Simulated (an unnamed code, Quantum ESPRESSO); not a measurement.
# Au(111) with two intrinsic faults two layers apart (four hcp-stacked layers): ballistic transmission, part 2 of 4

How well does the junction conduct in the ballistic limit? It is: Au(111) with two intrinsic faults two layers apart (four hcp-stacked layers).

Quantum ESPRESSO 7.5; plane-wave DFT, PBE, JTH PAW pseudopotentials; cross-check by the unnamed code with PAW datasets.

So far. Step 2 (Self-consistent run): The run needed 16 iterations to bring the estimated error under 1e-07 Ry; the largest force on any atom, held or free, is 0.05 eV/Å.

## Step 3: Transmission with pwcond.x

Level of this step: transmission by pwcond, lead and junction from one cell; plane-wave DFT, PBE, JTH PAW pseudopotentials (Quantum ESPRESSO).

prefixt takes both regions from one run: the lead from 0 to bdl, the scattering region from bdl to bds (units of alat). ikind = 1 puts the same lead on both sides. The program's T_tot counts both spins in a run without spin; the tables below give T per spin.

File cond.in:

```
&inputcond
  outdir = './out'
  prefixt = 'scf'
  tran_file = 'cond.dat'
  bdl = 2.4494897436
  bds = 13.0639452947
  ikind = 1
  ewind = 4.0
  epsproj = 1e-05
  nz1 = 7
  energy0 = 0.4
  denergy = -0.4
/
19
  0.00000000 0.00000000 0.00694444
  0.00000000 0.08333333 0.04166667
  0.00000000 0.16666667 0.04166667
  0.00000000 0.25000000 0.04166667
  0.00000000 0.33333333 0.04166667
  0.00000000 0.41666667 0.04166667
  0.00000000 0.50000000 0.02083333
  0.08333333 0.16666667 0.04166667
  0.08333333 0.25000000 0.08333333
  0.08333333 0.33333333 0.08333333
  0.08333333 0.41666667 0.08333333
  0.08333333 0.50000000 0.08333333
  0.16666667 0.33333333 0.04166667
  0.16666667 0.41666667 0.08333333
  0.16666667 0.50000000 0.08333333
  0.16666667 0.58333333 0.04166667
  0.25000000 0.50000000 0.04166667
  0.25000000 0.58333333 0.08333333
  0.33333333 0.66666667 0.01388889
3
```

The run is started by

```console
OMP_NUM_THREADS=1 mpirun -n 4 pwcond.x -in cond.in > cond.out
```

Log:

```text
[banner, memory and clock lines left out]
Program PWCOND v.7.5 starts

          URL

     ./out/scf.save/
     file Au.GGA_PBE-JTH.UPF: wavefunction(s)  6S 0S 6P 0P 5D 0D renormalized

     IMPORTANT: XC functional enforced from input :
     Exchange-correlation= PBE
                           (   1   4   3   4   0   0   0)
     Any further DFT definition will be discarded
     Please, verify this is what you really want

     Reading collected, re-writing distributed wavefunctions

===== INPUT FILE containing all the regions =====

     GEOMETRY:

     lattice parameter (alat)  =       5.5721  a.u.
     the volume                =    1957.3332 (a.u.)^3
     the cross section         =      26.8887 (a.u.)^2
     l of the unit cell        =      13.0639 (alat)
     number of atoms/cell      =           16
     number of atomic types    =            1

     crystal axes: (cart. coord. in units of alat)
               a(1) = (  1.0000  0.0000  0.0000 )
               a(2) = (  0.5000  0.8660  0.0000 )
               a(3) = (  0.0000  0.0000 13.0639 )

   Cartesian axes

     site n.     atom                  positions (alat units)
          1        Au     tau(  1)=(  0.0000  0.0000 13.0639  )
          2        Au     tau(  2)=(  0.5000  0.2887  0.8165  )
          3        Au     tau(  3)=(  1.0000  0.5774  1.6330  )
          4        Au     tau(  4)=(  0.0000  0.0000  2.4495  )
          5        Au     tau(  5)=(  0.5000  0.2887  3.2660  )
          6        Au     tau(  6)=(  1.0000  0.5774  4.0825  )
          7        Au     tau(  7)=(  0.5000  0.2887  4.8990  )
          8        Au     tau(  8)=(  1.0000  0.5774  5.7155  )
          9        Au     tau(  9)=(  0.5000  0.2887  6.5320  )
         10        Au     tau( 10)=(  1.0000  0.5774  7.3485  )
         11        Au     tau( 11)=(  0.0000  0.0000  8.1650  )
         12        Au     tau( 12)=(  0.5000  0.2887  8.9815  )
         13        Au     tau( 13)=(  1.0000  0.5774  9.7980  )
         14        Au     tau( 14)=(  0.0000  0.0000 10.6145  )
         15        Au     tau( 15)=(  0.5000  0.2887 11.4310  )
         16        Au     tau( 16)=(  1.0000  0.5774 12.2474  )

     nr1s                      =           24
     nr2s                      =           24
     nr3s                      =          320
     nr1sx                     =           24
     nr2sx                     =           24
     nr3sx                     =          320
     nr1                       =           36
     nr2                       =           36
     nr3                       =          450
     nr1x                      =           36
     nr2x                      =           36
     nr3x                      =          450

 _______________________________
  Radii of nonlocal spheres:

     type       ibeta     ang. mom.          radius (alat units)
       Au         1         0                    0.4551
       Au         2         0                    0.4551
       Au         3         1                    0.4551
       Au         4         1                    0.4551
       Au         5         2                    0.4551
       Au         6         2                    0.4551
----- General information -----

--- T calc. with identical leads (ikind=1) ---

     nrx                       =           24
     nry                       =           24
     nz1                       =            7

     energy0               =         4.0E-01
     denergy               =        -4.0E-01
     nenergy               =          3
     ecut2d                =         4.5E+01
     ewind                 =         4.0E+00
     epsproj               =         1.0E-05

     number of k_|| points=   19
                       cryst. coord.
        k(    1) = (   0.0000000   0.0000000), wk =   0.0069444
        k(    2) = (   0.0000000   0.0833333), wk =   0.0416667
        k(    3) = (   0.0000000   0.1666667), wk =   0.0416667
        k(    4) = (   0.0000000   0.2500000), wk =   0.0416667
        k(    5) = (   0.0000000   0.3333333), wk =   0.0416667
        k(    6) = (   0.0000000   0.4166667), wk =   0.0416667
        k(    7) = (   0.0000000   0.5000000), wk =   0.0208333
        k(    8) = (   0.0833333   0.1666667), wk =   0.0416667
        k(    9) = (   0.0833333   0.2500000), wk =   0.0833333
        k(   10) = (   0.0833333   0.3333333), wk =   0.0833333
        k(   11) = (   0.0833333   0.4166667), wk =   0.0833333
        k(   12) = (   0.0833333   0.5000000), wk =   0.0833333
        k(   13) = (   0.1666667   0.3333333), wk =   0.0416667
        k(   14) = (   0.1666667   0.4166667), wk =   0.0833333
        k(   15) = (   0.1666667   0.5000000), wk =   0.0833333
        k(   16) = (   0.1666667   0.5833333), wk =   0.0416667
        k(   17) = (   0.2500000   0.5000000), wk =   0.0416667
        k(   18) = (   0.2500000   0.5833333), wk =   0.0833333
        k(   19) = (   0.3333333   0.6666667), wk =   0.0138889
----- Information about left/right lead -----

     nocros                   =           18
     noins                    =           36
     norb                     =           72
     norbf                    =          252
     nrz                      =           60

      iorb      type   ibeta   ang. mom.   m       position (alat)
        1        1       1        0        1   taunew(   1)=(  0.0000  0.0000  0.0000)
        2        1       2        0        1   taunew(   2)=(  0.0000  0.0000  0.0000)
        3        1       3        1        1   taunew(   3)=(  0.0000  0.0000  0.0000)
        4        1       3        1        2   taunew(   4)=(  0.0000  0.0000  0.0000)
        5        1       3        1        3   taunew(   5)=(  0.0000  0.0000  0.0000)
        6        1       4        1        1   taunew(   6)=(  0.0000  0.0000  0.0000)
        7        1       4        1        2   taunew(   7)=(  0.0000  0.0000  0.0000)
        8        1       4        1        3   taunew(   8)=(  0.0000  0.0000  0.0000)
        9        1       5        2        1   taunew(   9)=(  0.0000  0.0000  0.0000)
       10        1       5        2        2   taunew(  10)=(  0.0000  0.0000  0.0000)
       11        1       5        2        3   taunew(  11)=(  0.0000  0.0000  0.0000)
       12        1       5        2        4   taunew(  12)=(  0.0000  0.0000  0.0000)
       13        1       5        2        5   taunew(  13)=(  0.0000  0.0000  0.0000)
       14        1       6        2        1   taunew(  14)=(  0.0000  0.0000  0.0000)
       15        1       6        2        2   taunew(  15)=(  0.0000  0.0000  0.0000)
       16        1       6        2        3   taunew(  16)=(  0.0000  0.0000  0.0000)
[...]
188        1       4        1        3   taunew( 188)=(  0.0000  0.0000  8.1650)
      189        1       5        2        1   taunew( 189)=(  0.0000  0.0000  8.1650)
      190        1       5        2        2   taunew( 190)=(  0.0000  0.0000  8.1650)
      191        1       5        2        3   taunew( 191)=(  0.0000  0.0000  8.1650)
      192        1       5        2        4   taunew( 192)=(  0.0000  0.0000  8.1650)
      193        1       5        2        5   taunew( 193)=(  0.0000  0.0000  8.1650)
      194        1       6        2        1   taunew( 194)=(  0.0000  0.0000  8.1650)
      195        1       6        2        2   taunew( 195)=(  0.0000  0.0000  8.1650)
      196        1       6        2        3   taunew( 196)=(  0.0000  0.0000  8.1650)
      197        1       6        2        4   taunew( 197)=(  0.0000  0.0000  8.1650)
      198        1       6        2        5   taunew( 198)=(  0.0000  0.0000  8.1650)
      199        1       1        0        1   taunew( 199)=(  0.5000  0.2887  8.9815)
      200        1       2        0        1   taunew( 200)=(  0.5000  0.2887  8.9815)
      201        1       3        1        1   taunew( 201)=(  0.5000  0.2887  8.9815)
      202        1       3        1        2   taunew( 202)=(  0.5000  0.2887  8.9815)
      203        1       3        1        3   taunew( 203)=(  0.5000  0.2887  8.9815)
      204        1       4        1        1   taunew( 204)=(  0.5000  0.2887  8.9815)
      205        1       4        1        2   taunew( 205)=(  0.5000  0.2887  8.9815)
      206        1       4        1        3   taunew( 206)=(  0.5000  0.2887  8.9815)
      207        1       5        2        1   taunew( 207)=(  0.5000  0.2887  8.9815)
      208        1       5        2        2   taunew( 208)=(  0.5000  0.2887  8.9815)
      209        1       5        2        3   taunew( 209)=(  0.5000  0.2887  8.9815)
      210        1       5        2        4   taunew( 210)=(  0.5000  0.2887  8.9815)
      211        1       5        2        5   taunew( 211)=(  0.5000  0.2887  8.9815)
      212        1       6        2        1   taunew( 212)=(  0.5000  0.2887  8.9815)
      213        1       6        2        2   taunew( 213)=(  0.5000  0.2887  8.9815)
      214        1       6        2        3   taunew( 214)=(  0.5000  0.2887  8.9815)
      215        1       6        2        4   taunew( 215)=(  0.5000  0.2887  8.9815)
      216        1       6        2        5   taunew( 216)=(  0.5000  0.2887  8.9815)
      217        1       1        0        1   taunew( 217)=(  1.0000  0.5774  9.7980)
      218        1       2        0        1   taunew( 218)=(  1.0000  0.5774  9.7980)
      219        1       3        1        1   taunew( 219)=(  1.0000  0.5774  9.7980)
      220        1       3        1        2   taunew( 220)=(  1.0000  0.5774  9.7980)
      221        1       3        1        3   taunew( 221)=(  1.0000  0.5774  9.7980)
      222        1       4        1        1   taunew( 222)=(  1.0000  0.5774  9.7980)
      223        1       4        1        2   taunew( 223)=(  1.0000  0.5774  9.7980)
      224        1       4        1        3   taunew( 224)=(  1.0000  0.5774  9.7980)
      225        1       5        2        1   taunew( 225)=(  1.0000  0.5774  9.7980)
      226        1       5        2        2   taunew( 226)=(  1.0000  0.5774  9.7980)
      227        1       5        2        3   taunew( 227)=(  1.0000  0.5774  9.7980)
      228        1       5        2        4   taunew( 228)=(  1.0000  0.5774  9.7980)
      229        1       5        2        5   taunew( 229)=(  1.0000  0.5774  9.7980)
      230        1       6        2        1   taunew( 230)=(  1.0000  0.5774  9.7980)
      231        1       6        2        2   taunew( 231)=(  1.0000  0.5774  9.7980)
      232        1       6        2        3   taunew( 232)=(  1.0000  0.5774  9.7980)
      233        1       6        2        4   taunew( 233)=(  1.0000  0.5774  9.7980)
      234        1       6        2        5   taunew( 234)=(  1.0000  0.5774  9.7980)
      235        1       1        0        1   taunew( 235)=(  0.0000  0.0000 10.6145)
      236        1       2        0        1   taunew( 236)=(  0.0000  0.0000 10.6145)
      237        1       3        1        1   taunew( 237)=(  0.0000  0.0000 10.6145)
      238        1       3        1        2   taunew( 238)=(  0.0000  0.0000 10.6145)
      239        1       3        1        3   taunew( 239)=(  0.0000  0.0000 10.6145)
      240        1       4        1        1   taunew( 240)=(  0.0000  0.0000 10.6145)
      241        1       4        1        2   taunew( 241)=(  0.0000  0.0000 10.6145)
      242        1       4        1        3   taunew( 242)=(  0.0000  0.0000 10.6145)
      243        1       5        2        1   taunew( 243)=(  0.0000  0.0000 10.6145)
      244        1       5        2        2   taunew( 244)=(  0.0000  0.0000 10.6145)
      245        1       5        2        3   taunew( 245)=(  0.0000  0.0000 10.6145)
      246        1       5        2        4   taunew( 246)=(  0.0000  0.0000 10.6145)
      247        1       5        2        5   taunew( 247)=(  0.0000  0.0000 10.6145)
      248        1       6        2        1   taunew( 248)=(  0.0000  0.0000 10.6145)
      249        1       6        2        2   taunew( 249)=(  0.0000  0.0000 10.6145)
      250        1       6        2        3   taunew( 250)=(  0.0000  0.0000 10.6145)
      251        1       6        2        4   taunew( 251)=(  0.0000  0.0000 10.6145)
      252        1       6        2        5   taunew( 252)=(  0.0000  0.0000 10.6145)
 ngper, shell number =           91          12
 ngper, n2d =           91          63
---  E-Ef =    0.4000000  k =    0.0000000   0.0000000
---  ie =          1  ik =          1
 Nchannels of the left tip =            0
 Right moving states:
   k1(2pi/a)   k2(2pi/a)   E-Ef (eV)
 Left moving states:
   k1(2pi/a)   k2(2pi/a)   E-Ef (eV)

 to transmit
          E-Ef(ev), T =    0.4000000   0.0000000
---  E-Ef =    0.0000000  k =    0.0000000   0.0000000
---  ie =          2  ik =          1
 Nchannels of the left tip =            0
 Right moving states:
   k1(2pi/a)   k2(2pi/a)   E-Ef (eV)
 Left moving states:
   k1(2pi/a)   k2(2pi/a)   E-Ef (eV)

 to transmit
          E-Ef(ev), T =    0.0000000   0.0000000
---  E-Ef =   -0.4000000  k =    0.0000000   0.0000000
---  ie =          3  ik =          1
 Nchannels of the left tip =            0
 Right moving states:
   k1(2pi/a)   k2(2pi/a)   E-Ef (eV)
 Left moving states:
   k1(2pi/a)   k2(2pi/a)   E-Ef (eV)

 to transmit
          E-Ef(ev), T =   -0.4000000   0.0000000
 ngper, shell number =           93          52
 ngper, n2d =           93          64
[... further energies and points left out ...]
---  E-Ef =    0.4000000  k =    0.3333333   0.6666667
---  ie =          1  ik =         19
 Nchannels of the left tip =            0
 Right moving states:
   k1(2pi/a)   k2(2pi/a)   E-Ef (eV)
 Left moving states:
   k1(2pi/a)   k2(2pi/a)   E-Ef (eV)

 to transmit
          E-Ef(ev), T =    0.4000000   0.0000000
---  E-Ef =    0.0000000  k =    0.3333333   0.6666667
---  ie =          2  ik =         19
 Nchannels of the left tip =            0
 Right moving states:
   k1(2pi/a)   k2(2pi/a)   E-Ef (eV)
 Left moving states:
   k1(2pi/a)   k2(2pi/a)   E-Ef (eV)

 to transmit
          E-Ef(ev), T =    0.0000000   0.0000000
---  E-Ef =   -0.4000000  k =    0.3333333   0.6666667
---  ie =          3  ik =         19
 Nchannels of the left tip =            0
 Right moving states:
   k1(2pi/a)   k2(2pi/a)   E-Ef (eV)
 Left moving states:
   k1(2pi/a)   k2(2pi/a)   E-Ef (eV)

 to transmit
          E-Ef(ev), T =   -0.4000000   0.0000000
   T_tot     0.40000      0.16045E+01
   T_tot     0.00000      0.16570E+01
   T_tot    -0.40000      0.12529E+01

Note: The following floating-point exceptions are signalling: IEEE_UNDERFLOW_FLAG
Note: The following floating-point exceptions are signalling: IEEE_UNDERFLOW_FLAG
Note: The following floating-point exceptions are signalling: IEEE_UNDERFLOW_FLAG
Note: The following floating-point exceptions are signalling: IEEE_UNDERFLOW_FLAG
```

Numbers from this step:

| Property | Result |
| --- | --- |
| lead channels at the Fermi level, one spin | 0.8542 |
| transmission at the Fermi level, one spin | 0.8285 |
| conductance | 0.8285 G₀ |

Per spin; mean over the k mesh across the current. The open channels, zone mean by energy, zero at the Fermi level:

```
energy (eV)  open channels, zone mean
     -0.400                     0.729
      0.000                     0.854
      0.400                     0.812
```

Per spin; mean over the k mesh across the current. Transmission, zone mean against energy, zero at the Fermi level:

```
energy (eV)  transmission, zone mean
     -0.400                    0.626
      0.000                    0.829
      0.400                    0.802
```

At 0.000 eV; k in fractions of b1, b2. Transmission by k point:

```
     k1       k2    weight       t  channels
      0        0  0.006944       0         0
      0  0.08333   0.04167  0.9999         1
      0   0.1667   0.04167  0.9998         1
      0     0.25   0.04167  0.9998         1
      0   0.3333   0.04167       1         1
      0   0.4167   0.04167  0.9994         1
      0      0.5   0.02083  0.1902         1
0.08333   0.1667   0.04167  0.9997         1
0.08333     0.25   0.08333  0.9999         1
0.08333   0.3333   0.08333  0.9996         1
0.08333   0.4167   0.08333       1         1
0.08333      0.5   0.08333  0.8966         1
 0.1667   0.3333   0.04167  0.9995         1
 0.1667   0.4167   0.08333  0.9998         1
 0.1667      0.5   0.08333  0.9999         1
 0.1667   0.5833   0.04167       0         0
   0.25      0.5   0.04167       1         1
   0.25   0.5833   0.08333       0         0
 0.3333   0.6667   0.01389       0         0
```

At no point does T exceed the number of channels.

(Part 2 of 4 ends here.)

[Logs are printed without paths, hosts, clocks, repeated set-up lines and the standing remarks that a program may print on its own settings, such as how far it seeks lower states.]

[Hosts, paths, dates, database ids (printed as entryN), source tags and the programs' standing remarks are cut or masked in the printed files.]

[Maps of the electrostatic potential energy from the unnamed code leave out the sawtooth potential of an applied field or a dipole correction, so their vacuum need not be flat; planar profiles and work functions include it.]
